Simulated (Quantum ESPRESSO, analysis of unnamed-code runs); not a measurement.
### SiC (F-43m):H_C (+1), modes by finite differences (Quantum ESPRESSO)

The cell holds 54 atoms: 27 Si, 26 C and 1 H. Cell: a = 9.290 Å, b = 9.290 Å, c = 9.290 Å, α = 60.0°, β = 60.0°, γ = 60.0°. It derives from SiC. Nearest the centre at fractional (0.417, 0.417, 0.417): H28 at 0.31 Å, Si29 at 2.05 Å, Si33 at 2.13 Å, Si45 at 2.15 Å, Si27 at 2.55 Å, C32 at 3.09 Å, C12 at 3.09 Å, C16 at 3.09 Å. The cell carries charge +1.

```
method               : Quantum ESPRESSO plane-wave DFT, PBE, PseudoDojo 0.4.1 SR PBE standard potentials; relaxation of all atoms of a defect supercell at fixed charge in a uniform background (and 2 further levels or steps)
program              : Quantum ESPRESSO 7.5 and analysis of the unnamed code runs 0.2.0
settings of one run  : cutoff 1115.67 eV, 114 bands, potential files H: H.upf, C: C.upf, Si: Si.upf, valence H: 1.0, C: 4.0, Si: 4.0 e, potential kinds H: nc, C: nc, Si: nc
cost                 : 25 runs, 16 min in all on 4 MPI ranks of INTEL XEON PLATINUM 8581C at 2.30GHz (Emerald Rapids), shared host (the runs of this entry)
notes                : The cell carries charge +1 in a uniform background. Limits: harmonic modes at zero temperature, one cell at the zone centre, and PBE’s own bond lengths, which move frequencies by a few per cent; hydrogen in a bridge or a short hydrogen bond is strongly anharmonic, and modes on the outer displaced atoms depend on the cut.
atoms displaced      : 4
highest modes        : 934, 650, 587, 546 cm⁻¹
highest mode lies on : H28, share 0.99
```

The highest mode lies at 934 cm⁻¹, with a share of 0.99 on H28. In the relaxed cell the nearest neighbours of H28 are Si29 at 1.75 Å, Si33 at 2.20 Å and Si45 at 2.23 Å.

[Logs are printed without paths, hosts, clocks, repeated set-up lines and the standing remarks that a program may print on its own settings, such as how far it seeks lower states.]

[Hosts, paths, dates, database ids (printed as entryN), source tags and the programs' standing remarks are cut or masked in the printed files.]
